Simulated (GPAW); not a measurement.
# Polarising 1T-CdCl2 monolayer with a field along the normal

The dipole of the cell at several fields, atoms fixed. What does the strongest field give, and what length does the slope stand for?

**Method.** GPAW 26.7.0, plane waves (400 eV), PAW setups, PBE, 9×9 mesh, a dipole layer in the vacuum; geometry relaxed without an applied field with GPAW. The cell's area is 13.11 Å², and e/ε0 = 180.95 V Å.

What came out, but for one run:

| field (V/Å) | dipole (e Å) |
| --- | --- |
| −0.2 | −0.0573 |
| −0.1 | −0.0287 |
| −0.05 | −0.0143 |
| 0.05 | 0.0143 |
| 0.1 | 0.0287 |
| 0.2 | 0.0573 |
| 0.3 | ? |

Q: What is the dipole at 0.3 V/Å?

A: A line through the 6 points has the slope α = 0.287 e Å per V/Å and the intercept p₀ = 0.0000 e Å (r.m.s. residual 3.1e−05). At 0.3 V/Å it gives p = 0.0000 + 0.287 × 0.3 = 0.0860 e Å; the run gives 0.0860 e Å, so the response stays linear to 0.1 % of the induced part. Dividing by ε0 and the area: α/(ε0 A) = 0.287 × 180.95 / 13.11 = 3.95 Å, against 2.88 Å between the outer nuclei. For a gapped layer this length is t(1 − 1/ε), so it fixes ε only once a thickness t is chosen.

**Limits.** This is the electronic response alone; ions that move would add to it in polar layers. No run was spin-polarised, so magnetic states weren't tested.

Measured cost of this study's runs, whether or not they are used above (GPAW, PBE, CdCl2, 3 atoms, k-mesh 9×9), all on 1 thread of AMD EPYC 9B45 (Zen 5), shared host:

| run | cutoff | runs | wall time |
| --- | --- | --- | --- |
| relaxation | 600 eV | 1 | 2.2 min |
| whole script | 400 eV | 8 | 7.8 to 20 s each |
